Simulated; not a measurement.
**How Yb (Fm-3m) expands on warming**

Wanted: α(T), C_P(T) and B(T) of Yb in the quasi-harmonic approximation.

Program: an electronic-structure code. Level of theory: DFT PBE, scalar-relativistic, plane waves, PAW. Results are calculated unless marked as measured.

### Step 1. The starting structure

It takes space group Fm-3m (No. 225, cubic). Conventional cell: a = 5.486 Å, b = 5.486 Å, c = 5.486 Å, α = 90.00°, β = 90.00°, γ = 90.00°. Nearest to Yb lie 12 Yb at 3.88 Å.

### Step 2. A first coarse run

A cheap single point shows whether the cell is a metal or an insulator and how far it is from rest; that sets the k-mesh and the occupations of what follows.

input.yaml reads:

```yaml
crystal:
  lattice:
    - [0.0, 2.7431, 2.7431]
    - [2.7431, 0.0, 2.7431]
    - [2.7431, 2.7431, 0.0]
  atoms:
    - { symbol: Yb, position: [0.0, 0.0, 0.0] }
kpoints:
  mp_grid: { grid: [6, 6, 6] }
hamiltonian:
  xc: pbe
scf:
  occupations: { method: gaussian, width: 0.1 }
output:
  forces: true
  stress: true
  eigenvalues: true
```

Started as:

```
$ dft run input.yaml --threads 4 --pin off --max-ram 8192MiB --backend cpu --events-out ev --progress --plain --runs-dir out
```

Numbers of over 12 decimals in the logs are rounded to 6 here.

The program printed:

```text
Engine: dft, aarch64-unknown-linux-gnu
Pseudopotentials: kind: paw
Pseudopotential: Yb, paw, valence charge 24, recommended cutoff 420 eV (normal), Yb.paw
Functional definition: PBE
  parameter kappa = 0.804
  parameter beta = 0.066725
  exchange = pbe_x(kappa = kappa, mu = beta*pi^2/3)
  correlation = pbe_c(beta = beta)
Crystal: 1 atoms, lattice volume = 41.281 Å³
Basis set: ecut = 420 eV, 869 PW (Γ), exchange–correlation on 54×54×54 points (8 copies of the dense FFT grid, shifted against one another)
Bands: 16, of which v1, the nominal top of the filled ones, is band 12 counted from 1 (11 counted from 0)
Symmetry: 48 space group operations
Space group: Fm-3m (ITA 225), of the structure as read, at distance tolerance 3.5e-5 Å
k-points: 16 of 216
Non-local potential: Yb, projectors of the file, l = 0: 3, l = 1: 2, l = 2: 2, l = 3: 3
PAW form: soft (Blöchl's): semilocal exchange-correlation on the pseudo side does not see the compensation charge
PAW one-centre angular grid: Yb, 590 points (default); XC on 64 Gauss nodes
Initial density: superposition of atomic densities (neutral atoms: chi_scale 0, normalization atom), corrected by the library's trained network
Initial wavefunctions: pseudopotential atomic-orbital guess
Functional: x = pbe(κ = 0.804, μ = 0.219515), c = pbe(β = 0.066725)
SCF iter   1: F=—  HF=-13794.979781 eV  |F-HF|=—  |Δ(HF+E_count)|=         —  Δρ=9.33e-3  dr2=3.32e-2  ethr=1.77e-3  ⟨swp⟩=5.4  Hψ=1215  notcnv=0
preconditioner: auto → none  [insulator: Δε(μ)=0.134 eV  Ē_g=9.710 eV  σ=0.100 eV  W_gap=0.66  n_scr=14 (ndim 8)  ℏωp=27.1 eV  f_vac=0.000  D(μ)=1.65/eV (n_scr^D=14)  ε∞_Penn≈8.8]
SCF iter   2: F=—  HF=-13794.967590 eV  |F-HF|=—  |Δ(HF+E_count)|=   1.22e-2  Δρ=2.90e-3  dr2=3.42e-3  ethr=1.39e-4  ⟨swp⟩=2.1  Hψ=597  notcnv=0
SCF iter   3: F=—  HF=-13794.965482 eV  |F-HF|=—  |Δ(HF+E_count)|=   2.11e-3  Δρ=1.01e-3  dr2=3.73e-4  ethr=1.43e-5  ⟨swp⟩=1.9  Hψ=418  notcnv=0
SCF iter   4: F=—  HF=-13794.965182 eV  |F-HF|=—  |Δ(HF+E_count)|=   3.00e-4  Δρ=1.20e-4  dr2=5.51e-6  ethr=1.55e-6  ⟨swp⟩=1.4  Hψ=269  notcnv=0
SCF iter   5: F=—  HF=-13794.965176 eV  |F-HF|=—  |Δ(HF+E_count)|=   6.28e-6  Δρ=3.64e-5  dr2=4.88e-7  ethr=2.30e-8  ⟨swp⟩=2.4  Hψ=488  notcnv=0
SCF iter   6: F=—  HF=-13794.965176 eV  |F-HF|=—  |Δ(HF+E_count)|=   2.15e-7  Δρ=1.42e-5  dr2=7.35e-8  ethr=4.17e-10  ⟨swp⟩=9.9  Hψ=1766  notcnv=0
SCF iter   7: F=-13794.965176 eV  HF=-13794.965176 eV  |F-HF|=1.33e-9  |Δ(HF+E_count)|=   5.38e-8  Δρ=1.16e-6  dr2=4.41e-10  ethr=3.06e-10  ⟨swp⟩=5.2  Hψ=1050  notcnv=0
SCF 1 converged in 7 iterations: F = -13794.965176 eV  dr2 = 4.41e-10
  greatest PAW one-centre occupation: 0.997 electrons in one spin orbital (limit 2), on the Yb atom at site 0 (counted from 0), in its partial waves of l = 0
SCF converged after 7 iterations
Free energy (F): -13794.965176 eV
Harris-Foulkes:  -13794.965176 eV  (|F-HF|=1.33e-9)
Internal energy: -13794.954999 eV  (E = F + TS)
E sigma→0 (E₀):  -13794.960087 eV
Entropy (-TS):   -0.010177 eV (-10.177 meV/atom)
Fermi energy:    9.018611 eV
--- Per-component energies (eV) ---
  E_band       = -39.396250
  E_kinetic    = 350.716244
  E_local      = -6576.645472  (includes V_loc(G=0)·N_el)
  E_nonlocal   = 554.634439
  E_hartree    = 2859.874564
  E_xc         = -161.459246
  E_vxc        = -200.878188  (∫ρ·V_xc dr)
  E_paw        = -7356.312003  (= ΣΔE_a)
  E_vpaw       = 113.029829  (= ΣTr[D̂ρ^β])
  E_aug_tail   = 0.000003  (compensation charges beyond the density's cutoff)
  E_ewald      = -3465.763528
  E_smearing   = -0.010177  (= −TS)
  E_closure    = -0.000000  (closes the sum)
  Σ components = -13794.965176   (vs F -13794.965176, Δ=0.00e0)
--- Forces (eV/Å), atoms counted from 1 ---
  atom   1  Yb    -0.00000000    -0.00000000     0.00000000
  max |Σ_I F_I| component: 3.08e-32 eV/Å
--- Stress (GPa, compression-positive) ---
       -2.137538      -0.000000       0.000000
       -0.000000      -2.137538       0.000000
        0.000000      -0.000000      -2.137538
  P = ⅓ Tr σ = -2.1375 GPa (-21.375 kbar)
--- Band table (eV; the first three rows and the last of 16) ---
  k-point 0: bands = [... 8 lower, 8.6708, 8.7437, 8.7437, 8.7437, 11.8091, 11.8091, 11.8091, 13.6595]
  k-point 1: bands = [... 8 lower, 8.6819, 8.7207, 8.7207, 8.7444, 11.1276, 12.0162, 12.0162, 13.4570]
  k-point 2: bands = [... 8 lower, 8.6765, 8.7164, 8.7164, 8.7458, 9.9674, 11.8437, 11.8437, 14.1267]
  k-point 15: bands = [... 8 lower, 8.6745, 8.7023, 8.7162, 8.8744, 9.5509, 10.0379, 12.1433, 15.2277]
```

Run time: 0.33 s. Hardware: 4 threads of Arm Neoverse V2, shared host; peak memory 0.28 GiB; 0.83 s of CPU time.

Numbers from this step:

| Item | Value |
| --- | --- |
| pressure | -2.138 GPa |
| volume per atom | 41.28 Å³ |
| gap on the k-mesh | 0.1024 eV |

The start is under -2.1 GPa at this level and looks like an insulator or semiconductor on this mesh.

### Step 3. Relaxation

Phonons are second derivatives about a minimum, so cell and atoms are relaxed first, inside the symmetry of the start.

input.yaml, the sections that differ from step 2:

```yaml
kpoints:
  mp_grid: { grid: [12, 12, 12] }
scf:
  occupations: { method: gaussian, width: 0.01 }
relax:
  adjacent_minimum: "off"
  f_tol: 0.005
  max_steps: 80
  cell: { stress_tol: 0.05 }
# crystal, hamiltonian, output: as in step 2
```

The program printed:

```text
[...]
Crystal: 1 atoms, lattice volume = 41.281 Å³
Basis set: ecut = 420 eV, 869 PW (Γ), exchange–correlation on 54×54×54 points (8 copies of the dense FFT grid, shifted against one another)
Bands: 16, of which v1, the nominal top of the filled ones, is band 12 counted from 1 (11 counted from 0)
Symmetry: 48 space group operations
[...]
k-points: 72 of 1728
[...]
SCF iter   1: F=—  HF=-13794.999169 eV  |F-HF|=—  |Δ(HF+E_count)|=         —  Δρ=1.10e-2  dr2=4.39e-2  ethr=1.77e-3  ⟨swp⟩=5.2  Hψ=5954  notcnv=0
[...]
SCF iter   7: F=-13794.982763 eV  HF=-13794.982763 eV  |F-HF|=3.53e-9  |Δ(HF+E_count)|=   2.60e-8  Δρ=1.90e-6  dr2=9.93e-10  ethr=2.99e-10  ⟨swp⟩=5.0  Hψ=4658  notcnv=0
SCF 1 converged in 7 iterations: F = -13794.982763 eV  dr2 = 9.93e-10
[...]
relax step   1: F+E_penalty+E_count = -13794.98276252 eV  Δ(F+E_penalty+E_count) = +0.000e0 eV  max|allowed force component| = 0.000e0 eV/Å  Δτ_max = 0.0000 Å  P = -2.232 GPa  Ω = 41.281 Å³  (7 SCF iters, dr2 threshold 1.00e-7 eV, accepted)
Crystal: 1 atoms, lattice volume = 38.998 Å³
Basis set: ecut = 420 eV, 749 PW (Γ), exchange–correlation on 54×54×54 points (8 copies of the dense FFT grid, shifted against one another)
[...]
iter 1 solved again at ethr=9.80e-5 eV; its pass at ethr=3.10e-3 eV (dr2=2.35e-2 eV) is discarded
[...]
SCF iter   6: F=-13795.010359 eV  HF=-13795.010359 eV  |F-HF|=3.02e-10  |Δ(HF+E_count)|=   6.64e-9  Δρ=1.23e-6  dr2=4.95e-10  ethr=2.03e-11  ⟨swp⟩=3.6  Hψ=5396  notcnv=0
SCF 2 converged in 6 iterations: F = -13795.010359 eV  dr2 = 4.95e-10
relax step   2: F+E_penalty+E_count = -13795.01035850 eV  Δ(F+E_penalty+E_count) = -2.760e-2 eV  max|allowed force component| = 0.000e0 eV/Å  Δτ_max = 0.0000 Å  P = -1.501 GPa  Ω = 38.998 Å³  energy of the carried Pulay correction = +7.310e-4 eV  (6 SCF iters, dr2 threshold 1.00e-7 eV, accepted)
Crystal: 1 atoms, lattice volume = 35.027 Å³
Basis set: ecut = 420 eV, 701 PW (Γ), exchange–correlation on 54×54×54 points (8 copies of the dense FFT grid, shifted against one another)
[...]
SCF iter   7: F=-13795.027422 eV  HF=-13795.027422 eV  |F-HF|=1.71e-9  |Δ(HF+E_count)|=   2.42e-8  Δρ=2.20e-6  dr2=1.29e-9  ethr=2.08e-11  ⟨swp⟩=5.2  Hψ=4624  notcnv=0
SCF 3 converged in 7 iterations: F = -13795.027422 eV  dr2 = 1.29e-9
relax step   3: F+E_penalty+E_count = -13795.02742161 eV  Δ(F+E_penalty+E_count) = -1.706e-2 eV  max|allowed force component| = 0.000e0 eV/Å  Δτ_max = 0.0000 Å  P = +0.409 GPa  Ω = 35.027 Å³  energy of the carried Pulay correction = +2.189e-3 eV  (7 SCF iters, dr2 threshold 1.00e-7 eV, accepted)
[...]
relax step   4: F+E_penalty+E_count = -13795.02796394 eV  Δ(F+E_penalty+E_count) = -5.423e-4 eV  max|allowed force component| = 0.000e0 eV/Å  Δτ_max = 0.0000 Å  P = -0.052 GPa  Ω = 35.807 Å³  energy of the carried Pulay correction = +1.881e-3 eV  (6 SCF iters, dr2 threshold 1.00e-7 eV, accepted)
[...]
relax step   5: F+E_penalty+E_count = -13795.02801229 eV  Δ(F+E_penalty+E_count) = -4.835e-5 eV  max|allowed force component| = 0.000e0 eV/Å  Δτ_max = 0.0000 Å  P = -0.004 GPa  Ω = 35.721 Å³  energy of the carried Pulay correction = +1.914e-3 eV  (6 SCF iters, dr2 threshold 6.81e-9 eV, accepted)
[...]
relax step   6: F+E_penalty+E_count = -13795.02689610 eV  Δ(F+E_penalty+E_count) = +1.116e-3 eV  max|allowed force component| = 0.000e0 eV/Å  Δτ_max = 0.0000 Å  P = -0.050 GPa  Ω = 35.721 Å³  stress off target by 5.02e-2 GPa  SCF on the basis re-selected at this cell (its energy is not comparable with the rows above)  (6 SCF iters)
[...]
relax step   7: F+E_penalty+E_count = -13795.02693597 eV  Δ(F+E_penalty+E_count) = -3.986e-5 eV  max|allowed force component| = 0.000e0 eV/Å  Δτ_max = 0.0000 Å  P = +0.000 GPa  Ω = 35.632 Å³  energy of the carried Pulay correction = +2.605e-5 eV  (6 SCF iters, dr2 threshold 6.30e-9 eV, accepted)
[...]
SCF iter   1: F=—  HF=-13795.026909 eV  |F-HF|=—  |Δ(HF+E_count)|=         —  Δρ=4.03e-6  dr2=1.73e-9  ethr=9.29e-8  ⟨swp⟩=4.3  Hψ=10006  notcnv=0
eigensolver tolerance schedule: the retry pair's looser diagonalisation over-reported the residual by 12910.39 of it (diagonalisation noise at 0.63 of the residual, at the tolerance the schedule requests for it); recorded, not acted on — ethr = c·dr2/N_el stays at c = 1.0e-1
[...]
SCF iter   2: F=—  HF=-13795.026910 eV  |F-HF|=—  |Δ(HF+E_count)|=   7.65e-7  Δρ=3.70e-6  dr2=2.83e-9  ethr=7.19e-12  ⟨swp⟩=3.9  Hψ=3374  notcnv=0
[...]
SCF iter   6: F=-13795.026910 eV  HF=-13795.026910 eV  |F-HF|=5.46e-12  |Δ(HF+E_count)|=  9.09e-12  Δρ=1.11e-7  dr2=2.75e-12  ethr=1.00e-12  ⟨swp⟩=5.9  Hψ=5326  notcnv=0
SCF 8 converged in 6 iterations: F = -13795.026910 eV  dr2 = 2.75e-12
relax step   8: F+E_penalty+E_count = -13795.02690995 eV  Δ(F+E_penalty+E_count) = +2.601e-5 eV  max|allowed force component| = 0.000e0 eV/Å  Δτ_max = 0.0000 Å  P = -0.000 GPa  Ω = 35.632 Å³  stress off target by 2.31e-4 GPa  SCF on the basis re-selected at this cell (its energy is not comparable with the rows above)  (6 SCF iters)
[...]
SCF converged after 6 iterations
Free energy (F): -13795.026910 eV
[...]
Internal energy: -13795.026908 eV  (E = F + TS)
E sigma→0 (E₀):  -13795.026909 eV
Entropy (-TS):   -0.000002 eV (-0.002 meV/atom)
Fermi energy:    10.789173 eV
[...]
--- Stress (GPa, compression-positive) ---
       -0.000231       0.000000       0.000000
        0.000000      -0.000231       0.000000
        0.000000       0.000000      -0.000231
  P = ⅓ Tr σ = -0.0002 GPa (-0.002 kbar)
--- Band table (eV; the first three rows and the last of 72) ---
  k-point 0: bands = [... 8 lower, 10.3870, 10.4829, 10.4829, 10.4829, 13.6498, 13.6498, 13.6498, 15.8036]
  k-point 1: bands = [... 8 lower, 10.3910, 10.4736, 10.4736, 10.4831, 13.4300, 13.7332, 13.7332, 15.7017]
  k-point 2: bands = [... 8 lower, 10.4015, 10.4514, 10.4514, 10.4838, 12.9110, 13.8947, 13.8947, 15.5614]
  k-point 71: bands = [... 8 lower, 10.4083, 10.4083, 10.4435, 10.7721, 11.5713, 11.5713, 13.6396, 17.8598]
--- Relaxed structure (6 steps of the walk, 6 accepted, 2 SCFs on fresh bases) ---
  F+E_penalty+E_count = -13795.02690995 eV   max|allowed force component| = 0.000e0 eV/Å   (the final SCF, on the basis selected at the relaxed cell)
  cell:  # Å, volume = 35.6324 Å³
    - [0, 2.611792, 2.611792]
    - [2.611792, 0, 2.611792]
    - [2.611792, 2.611792, 0]
  atoms:
    - { symbol: Yb, position: [0.0, 0.0, 0.0] }
```

Run time: 5.3 s. Hardware: 4 threads; peak memory 0.36 GiB; 19 s of CPU time.

Relaxation path:

```tsv
step	energy less that of the first step (eV)	largest force component (eV/Å)	pressure (GPa)	volume (Å³)
1	0.0000	0.0000	-2.23	41.28
2	-0.0276	0.0000	-1.50	39.00
3	-0.0447	0.0000	0.41	35.03
4	-0.0452	0.0000	-0.05	35.81
5	-0.0452	0.0000	0.00	35.72
6*	-0.0441	0.0000	-0.05	35.72
7	-0.0442	0.0000	0.00	35.63
8*	-0.0441	0.0000	0.00	35.63
```

Relaxation steps marked * repeat the geometry before them on a plane-wave basis chosen anew for their cell, so energy and pressure can jump there.

```tsv
conventional cell, symmetrised	before	after	change
a (Å)	5.486	5.224	-4.8 %
b (Å)	5.486	5.224	-4.8 %
c (Å)	5.486	5.224	-4.8 %
volume (Å³/atom)	41.28	35.63	-13.7 %
```

Final coordinates:

```xyz
1
Lattice="0.0000 2.6118 2.6118 2.6118 0.0000 2.6118 2.6118 2.6118 0.0000" Properties=species:S:1:pos:R:3 pbc="T T T"
Yb    0.0000    0.0000    0.0000
```

Numbers from this step:

- pressure: -2.31e-4 GPa
- volume per atom: 35.63 Å³
- gap on the k-mesh: 0.03747 eV

The relaxation ends with a pressure of 0.00 GPa.

### Step 4. A second relaxation

The relaxation is run once more from where the first one ended, as the script does after a large change of volume or of the gap, with mesh and occupations reviewed.

input.yaml, the sections that differ from step 3:

```yaml
crystal:
  lattice:
    - [0.0, 2.6117915783, 2.6117915783]
    - [2.6117915783, 0.0, 2.6117915783]
    - [2.6117915783, 2.6117915783, 0.0]
  atoms:
    - { symbol: Yb, position: [0.0, 0.0, 0.0] }
kpoints:
  mp_grid: { grid: [14, 14, 14] }
scf:
  occupations: { method: gaussian, width: 0.1 }
# hamiltonian, output, relax: as in step 3
```

The program printed:

```text
[...]
Crystal: 1 atoms, lattice volume = 35.632 Å³
Basis set: ecut = 420 eV, 725 PW (Γ), exchange–correlation on 50×50×50 points (8 copies of the dense FFT grid, shifted against one another)
Bands: 16, of which v1, the nominal top of the filled ones, is band 12 counted from 1 (11 counted from 0)
Symmetry: 48 space group operations
[...]
k-points: 104 of 2744
[...]
k-point 103: bands = [... 8 lower, 10.3948, 10.4067, 10.4361, 10.7123, 11.3986, 11.7522, 13.7906, 17.8561]
--- Relaxed structure (1 steps of the walk, 1 accepted, 1 SCFs on fresh bases) ---
[...]
cell:  # Å, volume = 35.6324 Å³
    - [0.0, 2.6117915783, 2.6117915783]
    - [2.6117915783, 0.0, 2.6117915783]
    - [2.6117915783, 2.6117915783, 0.0]
  atoms:
    - { symbol: Yb, position: [0.0, 0.0, 0.0] }
[key lines of the parts left out:]
SCF converged after 7 iterations
Free energy (F): -13795.028504 eV
Fermi energy:    10.784049 eV
P = ⅓ Tr σ = -0.0122 GPa (-0.122 kbar)
```

It took 1.9 s on 4 threads; peak memory 0.37 GiB; 6.8 s of CPU time.

Little changed from the start: no atom moved by 0.005 Å and no cell edge by 0.1 %.

Numbers from this step:

- pressure: -0.01225 GPa
- gap on the k-mesh: 0.02343 eV

### Step 5. Relaxing to small residual forces and stress

The relaxation is repeated with tighter thresholds on force and stress, since phonons are sensitive to what is left; a change of mesh or smearing in the input moves the cell too.

input.yaml, the sections that differ from step 4:

```yaml
kpoints:
  mp_grid: { grid: [16, 16, 16] }
relax:
  adjacent_minimum: "off"
  f_tol: 0.001
  max_steps: 60
  cell: { stress_tol: 0.01 }
# crystal, hamiltonian, scf, output: as in step 4
```

The program printed:

```text
[...]
Crystal: 1 atoms, lattice volume = 35.632 Å³
Basis set: ecut = 420 eV, 725 PW (Γ), exchange–correlation on 50×50×50 points (8 copies of the dense FFT grid, shifted against one another)
Bands: 16, of which v1, the nominal top of the filled ones, is band 12 counted from 1 (11 counted from 0)
Symmetry: 48 space group operations
[...]
k-points: 145 of 4096
[...]
k-point 144: bands = [... 8 lower, 10.4011, 10.4011, 10.4371, 10.7694, 11.5700, 11.5700, 13.6385, 17.8571]
--- Relaxed structure (1 steps of the walk, 1 accepted, 1 SCFs on fresh bases) ---
[...]
cell:  # Å, volume = 35.6324 Å³
    - [0.0, 2.6117915783, 2.6117915783]
    - [2.6117915783, 0.0, 2.6117915783]
    - [2.6117915783, 2.6117915783, 0.0]
  atoms:
    - { symbol: Yb, position: [0.0, 0.0, 0.0] }
[key lines of the parts left out:]
SCF converged after 8 iterations
Free energy (F): -13795.028869 eV
Fermi energy:    10.781664 eV
P = ⅓ Tr σ = -0.0002 GPa (-0.002 kbar)
```

Run time: 2.6 s. Hardware: 4 threads; peak memory 0.39 GiB; 9.4 s of CPU time.

Little changed from the start: no atom moved by 0.005 Å and no cell edge by 0.1 %.

Numbers from this step:

| Quantity | Value |
| --- | --- |
| pressure | -2.33e-4 GPa |
| gap on the k-mesh | 0 eV |

The residual pressure is -2.3e-4 GPa, small enough for phonons.

### Step 6. A faulty attempt

This input was changed on purpose, to see how the program answers.

input.yaml, the sections that differ from step 5:

```yaml
scf:
  occupations: { method: gaussian, width: 0.1 }
  max_iter: 60
output:
  eigenvalues: true
phonons:
  method: dfpt
  thermal_expansion: {}
# crystal, kpoints, hamiltonian: as in step 5
# relax: removed
```

The program printed:

```text
Error: invalid value for `phonons.thermal_expansion`: set with method: dfpt but no qmesh, whose force constants give each cell's vibrations; set qmesh ([6, 6, 6], say) or remove thermal_expansion
```

Run time: 0.02 s. Hardware: 4 threads; peak memory 0.031 GiB.

The input was rejected at the start.

The program's message: “Error: invalid value for `phonons.thermal_expansion`: set with method: dfpt but no qmesh, whose force constants give each cell's vibrations; set qmesh ([6, 6, 6], say) or remove thermal_expansion”

The fault put into the input: thermal expansion with neither a supercell nor a q mesh.

[end of part 1 of 3]

[Logs are printed without paths, hosts, clocks, repeated set-up lines and the standing remarks that a program may print on its own settings, such as how far it seeks lower states.]

[Hosts, paths, dates, database ids (printed as entryN), source tags and the programs' standing remarks are cut or masked in the printed files.]

[A step with changed settings may run another functional than the one named; its input shows which.]
